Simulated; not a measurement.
# B on Ag(100): change of the work function

Wanted: Δφ(θ) for B/Ag(100), starting from the hollow site.

Calculated with an electronic-structure code; plane-wave DFT, PBE, built-in PAW.

### Step 1. Starting point

The cell holds 4 atoms: 4 Ag. Its edges and angles: a = 2.892 Å, b = 2.892 Å, c = 24.135 Å, α = 90.0°, β = 90.0°, γ = 90.0°. Vacuum lies along c.

### Step 2. The clean slab

The bare slab comes first, as the zero from which every change is counted. The two lowest layers are held at bulk places and the upper ones relax. The dipole correction removes the false field that a one-sided slab makes across the periodic vacuum, so each face gets a flat vacuum level of its own.

Input file input.yaml:

```yaml
crystal:
  lattice:
    - [2.8920667351, 0.0, 0.0]
    - [0.0, 2.8920667351, 0.0]
    - [0.0, 0.0, 24.135]
  atoms:
    - { symbol: Ag, position: [0.5, 0.5, 0.3729024239] }
    - { symbol: Ag, position: [0.0, 0.0, 0.4576341413] }
    - { symbol: Ag, position: [0.5, 0.5, 0.5423658587] }
    - { symbol: Ag, position: [0.0, 0.0, 0.6270975761] }
kpoints:
  mp_grid: { grid: [10, 10, 1] }
hamiltonian:
  xc: pbe
scf:
  occupations: { method: fermi_dirac, width: 0.1 }
  convergence: { dr2_threshold: 1.0e-08 }
efield:
  axis: 3
  dipole_correction: true
  ramp_position: 0.97
  ramp_width: 0.06
relax:
  f_tol: 0.02
  max_steps: 60
  constraints: [{ sites: [0, 1] }]
output:
  write_potential: true
  write_density: true
  volumetric_format: npy
```

The run is started by

```
dft run input.yaml --threads 4 --pin off --max-ram 12288MiB --backend cpu --events-out ev --progress --plain --runs-dir out
```

Numbers of over 12 decimals in the logs are rounded to 6 here.

The program printed:

```text
Engine: dft, aarch64-unknown-linux-gnu
Pseudopotentials: kind: paw
Pseudopotential: Ag, paw, valence charge 19, recommended cutoff 420 eV (normal), Ag.paw
Functional definition: PBE
  parameter kappa = 0.804
  parameter beta = 0.066725
  exchange = pbe_x(kappa = kappa, mu = beta*pi^2/3)
  correlation = pbe_c(beta = beta)
Crystal: 4 atoms, lattice volume = 201.866 Å³
Basis set: ecut = 420 eV, 3917 PW (Γ), exchange–correlation on 40×40×324 points (8 copies of the dense FFT grid, shifted against one another)
Bands: 46, of which v1, the nominal top of the filled ones, is band 38 counted from 1 (37 counted from 0)
Symmetry: 8 space group operations
k-points: 21 of 100
Non-local potential: Ag, projectors of the file, l = 0: 3, l = 1: 2, l = 2: 2, l = 3: 1
PAW form: soft (Blöchl's): semilocal exchange-correlation on the pseudo side does not see the compensation charge
PAW one-centre angular grid: Ag, 590 points (default); XC on 64 Gauss nodes
Initial density: superposition of atomic densities (neutral atoms: chi_scale 0, normalization atom), corrected by the library's trained network
Initial wavefunctions: pseudopotential atomic-orbital guess
Functional: x = pbe(κ = 0.804, μ = 0.219515), c = pbe(β = 0.066725)
SCF iter   1: F=—  HF=-30361.343992 eV  |F-HF|=—  |Δ(HF+E_count)|=         —  Δρ=9.64e-4  dr2=3.86e-3  ethr=1.77e-3  p=0.000 e·Å  D=3.51e-13 V/Å  ΔV_dip=-0.00 eV  dr2_dipole=6.45e-9  V_vac-E_F(+/−)=4.14/4.14 eV  ⟨swp⟩=7.9  Hψ=4149  notcnv=0  defer=5
efield: sawtooth ramp at fractional position 0.9700 (set: `efield.ramp_position`, or a place that a band, a saddle search or an elastic batch's reference lends), width 0.0600; the density the first Hamiltonian is built on has a dipole p = 0.000 e·Å; the dipole correction subtracts the counter field D = 3.51e-13 V/Å, which shifts the + side's vacuum level by -0.00 eV against the − side's; the planar-averaged density in the ramp window peaks in size at 4.8e-6 e/Å³
preconditioner: auto → LDOS  [metal: Δε(μ)=0.271 eV  Ē_g=8.983 eV  σ=0.100 eV  W_gap=0.48  n_scr=44 (ndim 8)  ℏωp=17.3 eV  f_vac=0.610  D(μ)=0.89/eV (n_scr^D=6)  β→1.0]
SCF iter   2: F=—  HF=-30361.349306 eV  |F-HF|=—  |Δ(HF+E_count)|=   5.31e-3  Δρ=1.16e-3  dr2=3.59e-3  ethr=5.07e-6  p=-0.000 e·Å  D=-3.47e-6 V/Å  ΔV_dip=0.00 eV  dr2_dipole=1.25e-8  V_vac-E_F(+/−)=4.18/4.18 eV  ⟨swp⟩=3.0  Hψ=2219  notcnv=0  defer=26
SCF iter   3: F=—  HF=-30361.348501 eV  |F-HF|=—  |Δ(HF+E_count)|=   8.05e-4  Δρ=2.03e-4  dr2=5.94e-5  ethr=4.72e-6  p=0.000 e·Å  D=6.15e-7 V/Å  ΔV_dip=-0.00 eV  dr2_dipole=2.70e-9  V_vac-E_F(+/−)=4.18/4.18 eV  ⟨swp⟩=2.0  Hψ=1411  notcnv=0  defer=26
SCF iter   4: F=—  HF=-30361.348540 eV  |F-HF|=—  |Δ(HF+E_count)|=   3.89e-5  Δρ=7.64e-5  dr2=1.25e-5  ethr=7.82e-8  p=0.000 e·Å  D=7.37e-7 V/Å  ΔV_dip=-0.00 eV  dr2_dipole=7.80e-11  V_vac-E_F(+/−)=4.18/4.18 eV  ⟨swp⟩=2.6  Hψ=1653  notcnv=0  defer=26
SCF iter   5: F=—  HF=-30361.348554 eV  |F-HF|=—  |Δ(HF+E_count)|=   1.42e-5  Δρ=2.58e-5  dr2=1.42e-6  ethr=1.65e-8  p=0.000 e·Å  D=4.43e-7 V/Å  ΔV_dip=-0.00 eV  dr2_dipole=2.17e-11  V_vac-E_F(+/−)=4.19/4.19 eV  ⟨swp⟩=2.0  Hψ=1399  notcnv=0  defer=26
SCF iter   6: F=—  HF=-30361.348547 eV  |F-HF|=—  |Δ(HF+E_count)|=   7.43e-6  Δρ=9.75e-6  dr2=2.35e-7  ethr=1.87e-9  p=0.000 e·Å  D=1.03e-7 V/Å  ΔV_dip=-0.00 eV  dr2_dipole=2.77e-14  V_vac-E_F(+/−)=4.19/4.19 eV  ⟨swp⟩=2.0  Hψ=1411  notcnv=0  defer=26
SCF iter   7: F=—  HF=-30361.348547 eV  |F-HF|=—  |Δ(HF+E_count)|=   2.42e-8  Δρ=2.66e-6  dr2=1.37e-8  ethr=3.10e-10  p=0.000 e·Å  D=1.88e-8 V/Å  ΔV_dip=-0.00 eV  dr2_dipole=1.30e-13  V_vac-E_F(+/−)=4.19/4.19 eV  ⟨swp⟩=2.0  Hψ=1390  notcnv=0  defer=26
SCF iter   8: F=-30361.348547 eV  HF=-30361.348547 eV  |F-HF|=1.57e-9  |Δ(HF+E_count)|=   3.46e-8  Δρ=6.26e-7  dr2=1.06e-9  ethr=1.32e-11  p=0.000 e·Å  D=1.62e-8 V/Å  ΔV_dip=-0.00 eV  dr2_dipole=9.11e-14  V_vac-E_F(+/−)=4.19/4.19 eV  ⟨swp⟩=8.3  Hψ=5682  notcnv=0
SCF 1 converged in 8 iterations: F = -30361.348547 eV  dr2 = 1.06e-9
  greatest PAW one-centre occupation: 1.000 electrons in one spin orbital (limit 2), on the Ag atom at site 2 (counted from 0), in its partial waves of l = 0
relax step   1: F+E_penalty+E_count = -30361.34854712 eV  Δ(F+E_penalty+E_count) = +0.000e0 eV  max|allowed force component| = 1.346e-1 eV/Å  Δτ_max = 0.0000 Å  (8 SCF iters, accepted)
Initial density: handed on by an earlier stage of this run
Initial wavefunctions: those handed on with the density
iter 1 solved again at ethr=4.21e-5 eV; its pass at ethr=3.10e-3 eV (dr2=3.20e-2 eV) is discarded
SCF iter   1: F=—  HF=-30361.364418 eV  |F-HF|=—  |Δ(HF+E_count)|=         —  Δρ=3.83e-3  dr2=2.92e-2  ethr=4.21e-5  p=0.000 e·Å  D=2.71e-7 V/Å  ΔV_dip=-0.00 eV  dr2_dipole=3.16e-5  V_vac-E_F(+/−)=4.21/4.21 eV  ⟨swp⟩=2.0  Hψ=3884  notcnv=0  defer=35
efield: sawtooth ramp at fractional position 0.9700 (set: `efield.ramp_position`, or a place that a band, a saddle search or an elastic batch's reference lends), width 0.0600; the density the first Hamiltonian is built on has a dipole p = 0.000 e·Å; the dipole correction subtracts the counter field D = 2.71e-7 V/Å, which shifts the + side's vacuum level by -0.00 eV against the − side's; the planar-averaged density in the ramp window peaks in size at 5.9e-7 e/Å³
preconditioner: auto → LDOS  [metal: Δε(μ)=0.152 eV  Ē_g=8.911 eV  σ=0.100 eV  W_gap=0.35  n_scr=44 (ndim 8)  ℏωp=17.3 eV  f_vac=0.604  D(μ)=0.97/eV (n_scr^D=6)  β→1.0]
SCF iter   2: F=—  HF=-30361.362534 eV  |F-HF|=—  |Δ(HF+E_count)|=   1.88e-3  Δρ=3.20e-3  dr2=3.58e-2  ethr=3.84e-5  p=0.002 e·Å  D=1.71e-3 V/Å  ΔV_dip=-0.04 eV  dr2_dipole=3.79e-3  V_vac-E_F(+/−)=4.15/4.19 eV  ⟨swp⟩=2.0  Hψ=1768  notcnv=0  defer=35
SCF iter   3: F=—  HF=-30361.354742 eV  |F-HF|=—  |Δ(HF+E_count)|=   7.79e-3  Δρ=6.27e-4  dr2=9.76e-4  ethr=3.84e-5  p=-0.000 e·Å  D=-3.06e-4 V/Å  ΔV_dip=0.01 eV  dr2_dipole=1.42e-4  V_vac-E_F(+/−)=4.21/4.20 eV  ⟨swp⟩=2.1  Hψ=1489  notcnv=0  defer=35
SCF iter   4: F=—  HF=-30361.354816 eV  |F-HF|=—  |Δ(HF+E_count)|=   7.43e-5  Δρ=6.42e-4  dr2=7.98e-4  ethr=1.28e-6  p=-0.000 e·Å  D=-3.17e-4 V/Å  ΔV_dip=0.01 eV  dr2_dipole=3.20e-6  V_vac-E_F(+/−)=4.21/4.20 eV  ⟨swp⟩=2.2  Hψ=1720  notcnv=0  defer=35
SCF iter   5: F=—  HF=-30361.354615 eV  |F-HF|=—  |Δ(HF+E_count)|=   2.01e-4  Δρ=3.94e-5  dr2=2.71e-6  ethr=1.05e-6  p=-0.001 e·Å  D=-5.19e-4 V/Å  ΔV_dip=0.01 eV  dr2_dipole=1.51e-7  V_vac-E_F(+/−)=4.21/4.20 eV  ⟨swp⟩=2.0  Hψ=1614  notcnv=0  defer=35
SCF iter   6: F=—  HF=-30361.354633 eV  |F-HF|=—  |Δ(HF+E_count)|=   1.76e-5  Δρ=1.61e-5  dr2=6.63e-7  ethr=3.56e-9  p=-0.001 e·Å  D=-5.54e-4 V/Å  ΔV_dip=0.01 eV  dr2_dipole=9.15e-8  V_vac-E_F(+/−)=4.21/4.20 eV  ⟨swp⟩=3.2  Hψ=1884  notcnv=0  defer=36
SCF iter   7: F=—  HF=-30361.354633 eV  |F-HF|=—  |Δ(HF+E_count)|=   2.54e-7  Δρ=4.44e-6  dr2=4.56e-8  ethr=8.72e-10  p=-0.001 e·Å  D=-5.78e-4 V/Å  ΔV_dip=0.01 eV  dr2_dipole=7.34e-9  V_vac-E_F(+/−)=4.21/4.20 eV  ⟨swp⟩=2.0  Hψ=1384  notcnv=0  defer=36
SCF iter   8: F=—  HF=-30361.354633 eV  |F-HF|=—  |Δ(HF+E_count)|=   3.99e-8  Δρ=3.15e-6  dr2=2.77e-8  ethr=1.32e-11  p=-0.001 e·Å  D=-5.92e-4 V/Å  ΔV_dip=0.01 eV  dr2_dipole=1.20e-9  V_vac-E_F(+/−)=4.21/4.20 eV  ⟨swp⟩=9.4  Hψ=6292  notcnv=0
SCF iter   9: F=-30361.354633 eV  HF=-30361.354633 eV  |F-HF|=6.37e-10  |Δ(HF+E_count)|=  5.31e-10  Δρ=6.33e-7  dr2=7.17e-10  ethr=1.32e-11  p=-0.001 e·Å  D=-5.95e-4 V/Å  ΔV_dip=0.01 eV  dr2_dipole=6.65e-11  V_vac-E_F(+/−)=4.21/4.20 eV  ⟨swp⟩=6.5  Hψ=5772  notcnv=0
SCF 2 converged in 9 iterations: F = -30361.354633 eV  dr2 = 7.17e-10
  greatest PAW one-centre occupation: 1.000 electrons in one spin orbital (limit 2), on the Ag atom at site 1 (counted from 0), in its partial waves of l = 0
relax step   2: F+E_penalty+E_count = -30361.35463304 eV  Δ(F+E_penalty+E_count) = -6.086e-3 eV  max|allowed force component| = 9.914e-2 eV/Å  Δτ_max = 0.1682 Å  (9 SCF iters, accepted)
SCF iter   1: F=—  HF=-30361.360309 eV  |F-HF|=—  |Δ(HF+E_count)|=         —  Δρ=1.66e-3  dr2=5.96e-3  ethr=7.05e-5  p=-0.001 e·Å  D=-5.95e-4 V/Å  ΔV_dip=0.01 eV  dr2_dipole=9.15e-5  V_vac-E_F(+/−)=4.21/4.19 eV  ⟨swp⟩=4.6  Hψ=2691  notcnv=0  defer=35
efield: sawtooth ramp at fractional position 0.9700 (set: `efield.ramp_position`, or a place that a band, a saddle search or an elastic batch's reference lends), width 0.0600; the density the first Hamiltonian is built on has a dipole p = -0.001 e·Å; the dipole correction subtracts the counter field D = -5.95e-4 V/Å, which shifts the + side's vacuum level by +0.01 eV against the − side's; the planar-averaged density in the ramp window peaks in size at 4.2e-7 e/Å³
preconditioner: auto → LDOS  [metal: Δε(μ)=0.119 eV  Ē_g=8.937 eV  σ=0.100 eV  W_gap=0.28  n_scr=44 (ndim 8)  ℏωp=17.3 eV  f_vac=0.606  D(μ)=0.92/eV (n_scr^D=6)  β→1.0]
SCF iter   2: F=—  HF=-30361.360262 eV  |F-HF|=—  |Δ(HF+E_count)|=   4.71e-5  Δρ=1.56e-3  dr2=7.27e-3  ethr=7.84e-6  p=-0.002 e·Å  D=-1.46e-3 V/Å  ΔV_dip=0.04 eV  dr2_dipole=2.03e-4  V_vac-E_F(+/−)=4.24/4.20 eV  ⟨swp⟩=2.2  Hψ=1965  notcnv=0  defer=35
SCF iter   3: F=—  HF=-30361.358528 eV  |F-HF|=—  |Δ(HF+E_count)|=   1.73e-3  Δρ=3.47e-4  dr2=2.18e-4  ethr=7.84e-6  p=-0.001 e·Å  D=-4.58e-4 V/Å  ΔV_dip=0.01 eV  dr2_dipole=6.99e-6  V_vac-E_F(+/−)=4.21/4.19 eV  ⟨swp⟩=2.0  Hψ=1521  notcnv=0  defer=35
SCF iter   4: F=—  HF=-30361.358501 eV  |F-HF|=—  |Δ(HF+E_count)|=   2.76e-5  Δρ=2.34e-4  dr2=1.02e-4  ethr=2.87e-7  p=-0.001 e·Å  D=-5.12e-4 V/Å  ΔV_dip=0.01 eV  dr2_dipole=7.38e-7  V_vac-E_F(+/−)=4.21/4.19 eV  ⟨swp⟩=2.6  Hψ=1719  notcnv=0  defer=35
SCF iter   5: F=—  HF=-30361.358488 eV  |F-HF|=—  |Δ(HF+E_count)|=   1.26e-5  Δρ=8.80e-5  dr2=1.49e-5  ethr=1.34e-7  p=-0.001 e·Å  D=-4.72e-4 V/Å  ΔV_dip=0.01 eV  dr2_dipole=3.89e-10  V_vac-E_F(+/−)=4.21/4.19 eV  ⟨swp⟩=2.2  Hψ=1365  notcnv=0  defer=35
SCF iter   6: F=—  HF=-30361.358502 eV  |F-HF|=—  |Δ(HF+E_count)|=   1.36e-5  Δρ=2.63e-5  dr2=1.40e-6  ethr=1.95e-8  p=-0.000 e·Å  D=-4.31e-4 V/Å  ΔV_dip=0.01 eV  dr2_dipole=7.31e-8  V_vac-E_F(+/−)=4.20/4.19 eV  ⟨swp⟩=2.0  Hψ=1396  notcnv=0  defer=35
SCF iter   7: F=—  HF=-30361.358500 eV  |F-HF|=—  |Δ(HF+E_count)|=   2.36e-6  Δρ=4.70e-6  dr2=8.61e-8  ethr=1.85e-9  p=-0.000 e·Å  D=-4.15e-4 V/Å  ΔV_dip=0.01 eV  dr2_dipole=2.37e-8  V_vac-E_F(+/−)=4.20/4.19 eV  ⟨swp⟩=2.0  Hψ=1650  notcnv=0  defer=35
SCF iter   8: F=—  HF=-30361.358500 eV  |F-HF|=—  |Δ(HF+E_count)|=   1.37e-8  Δρ=1.80e-6  dr2=1.10e-8  ethr=1.13e-10  p=-0.000 e·Å  D=-4.00e-4 V/Å  ΔV_dip=0.01 eV  dr2_dipole=3.49e-11  V_vac-E_F(+/−)=4.20/4.19 eV  ⟨swp⟩=2.1  Hψ=1407  notcnv=0  defer=35
SCF iter   9: F=-30361.358500 eV  HF=-30361.358500 eV  |F-HF|=8.00e-11  |Δ(HF+E_count)|=  2.00e-10  Δρ=7.13e-7  dr2=1.29e-9  ethr=1.32e-11  p=-0.000 e·Å  D=-3.99e-4 V/Å  ΔV_dip=0.01 eV  dr2_dipole=6.37e-11  V_vac-E_F(+/−)=4.20/4.19 eV  ⟨swp⟩=8.1  Hψ=5581  notcnv=0
SCF 3 converged in 9 iterations: F = -30361.358500 eV  dr2 = 1.29e-9
relax step   3: F+E_penalty+E_count = -30361.35849957 eV  Δ(F+E_penalty+E_count) = -3.867e-3 eV  max|allowed force component| = 9.172e-3 eV/Å  Δτ_max = 0.0697 Å  (9 SCF iters, accepted)
NSCF: frozen V_eff on 21 k-points
the band table was solved once a step of the walk had ended and its energy, with any forces and stress, was formed, with the checks that follow a solve (5018 applications of the Hamiltonian). They found nothing against the state; the energy, forces and stress were not computed again (output.eigenvalues in the input reference)
SCF converged after 9 iterations
Free energy (F): -30361.358500 eV
Harris-Foulkes:  -30361.358500 eV  (|F-HF|=8.00e-11)
Internal energy: -30361.325557 eV  (E = F + TS)
E sigma→0 (E₀):  -30361.342028 eV
Entropy (-TS):   -0.032943 eV (-8.236 meV/atom)
Fermi energy:    3.135281 eV
Dipole field:    D = -0.000410 V/Å  (p = -0.000457 e·Å, saw-weighted, corrected)
Work function:   Φ+ = 4.2041 eV   Φ− = 4.1942 eV
Levels:          The Fermi level and band energies are counted from a zero that moves with the ramp; work functions are not
--- Per-component energies (eV) ---
  E_band       = -2008.045542
  E_kinetic    = 2108.749964
  E_local      = -119380.447362  (includes V_loc(G=0)·N_el)
  E_nonlocal   = 321.350080
  E_hartree    = 58764.056011
  E_xc         = -737.573661
  E_vxc        = -936.853515  (∫ρ·V_xc dr)
  E_paw        = -15609.687593  (= ΣΔE_a)
  E_vpaw       = -1648.960060  (= ΣTr[D̂ρ^β])
  E_aug_tail   = 0.001302  (compensation charges beyond the density's cutoff)
  E_efield     = 0.000000  (sawtooth field / dipole correction)
  E_vefield    = 0.001307  (∫n·V_field dr)
  E_ewald      = 44172.225700
  E_smearing   = -0.032943  (= −TS)
  E_closure    = -0.000000  (closes the sum)
  Σ components = -30361.358500   (vs F -30361.358500, Δ=0.00e0)
--- Forces (eV/Å), atoms counted from 1 ---
  atom   1  Ag    -0.00000000     0.00000000    -0.08989731
  atom   2  Ag     0.00000000     0.00000000     0.07613468
  atom   3  Ag    -0.00000000     0.00000000     0.00917216
  atom   4  Ag     0.00000000     0.00000000     0.00457936
  max |Σ_I F_I| component: 1.11e-5 eV/Å
--- Band table (eV; the first three rows and the last of 21) ---
  k-point 0: bands = [... 34 lower, 0.0456, 0.1250, 0.1919, 0.1919, 0.4016, 2.8369, 4.3327, 7.1850, ... 4 higher]
  k-point 1: bands = [... 34 lower, -0.0911, -0.0512, 0.0652, 0.2176, 0.8073, 3.1236, 4.7195, 7.3731, ... 4 higher]
  k-point 2: bands = [... 34 lower, -0.1664, -0.1527, 0.0641, 0.1952, 1.4655, 3.8500, 5.6806, 7.8911, ... 4 higher]
  k-point 20: bands = [... 34 lower, 0.5695, 0.5866, 5.5750, 5.5750, 7.4325, 7.4325, 9.8401, 9.8401, ... 4 higher]
--- Relaxed structure (3 steps of the walk, 3 accepted, 0 SCFs on fresh bases) ---
  F+E_penalty+E_count = -30361.35849957 eV   max|allowed force component| = 9.172e-3 eV/Å
  atoms:
    - { symbol: Ag, position: [0.5, 0.5, 0.3729024239] }
    - { symbol: Ag, position: [0.0, 0.0, 0.4576341413] }
    - { symbol: Ag, position: [0.5, 0.5, 0.545233] }
    - { symbol: Ag, position: [0, 0.0, 0.631181] }
```

It took 12 s on 4 threads of Arm Neoverse V2, shared host; peak memory 0.54 GiB; 48 s of CPU time.

The steps of the relaxation:

```tsv
step	energy less that of the first step (eV)	largest force component (eV/Å)
1	0.0000	0.1346
2	-0.0061	0.0991
3	-0.0100	0.0092
```

Forces are held to the 8 operations that the run works with; a distortion that breaks them can't arise in this run.

The atoms that moved most (Å):

```tsv
atom	dx	dy	dz	length
Ag4	0.000	0.000	0.099	0.099
Ag3	0.000	0.000	0.069	0.069
```

Numbers from this step:

```yaml
energy_at_zero_smearing: -30361.3420 eV
work_function_upper_face: 4.204 eV
dipole_along_the_normal: -4.57e-4 e·Å
```

Running mean over 2.045 Å of the planar mean; the ramp of the sawtooth is left out. The electron's electrostatic potential energy less the Fermi level by z:

```tsv
z (Å)	electron's electrostatic potential energy less the Fermi level (eV)
3.0	4.19
3.5	4.19
4.0	4.19
4.5	4.19
5.0	4.19
5.5	4.18
6.0	4.14
6.5	4.02
7.0	3.59
7.5	1.90
8.0	-1.30
8.5	-4.36
9.0	-5.71
9.5	-5.97
10.0	-6.02
10.5	-6.05
11.0	-6.02
11.5	-5.80
12.0	-5.60
12.5	-5.68
13.0	-5.93
13.5	-5.95
14.0	-5.84
14.5	-5.81
15.0	-5.80
15.5	-5.20
16.0	-2.85
16.5	0.531
17.0	3.04
17.5	3.89
18.0	4.12
18.5	4.18
19.0	4.20
19.5	4.20
20.0	4.20
20.5	4.20
21.0	4.20
```

The relaxation took 3 steps and lowered the energy by 0.0100 eV; the largest force on the free atoms ends at 0.0092 eV/Å.

The work function of the upper face is 4.20 eV.

(Part 1 of 5 ends here.)

[Logs are printed without paths, hosts, clocks, repeated set-up lines and the standing remarks that a program may print on its own settings, such as how far it seeks lower states.]

[Hosts, paths, dates, database ids (printed as entryN), source tags and the programs' standing remarks are cut or masked in the printed files.]

[Maps of the electrostatic potential energy from the program leave out the sawtooth potential of an applied field or a dipole correction, so their vacuum need not be flat; planar profiles and work functions include it.]
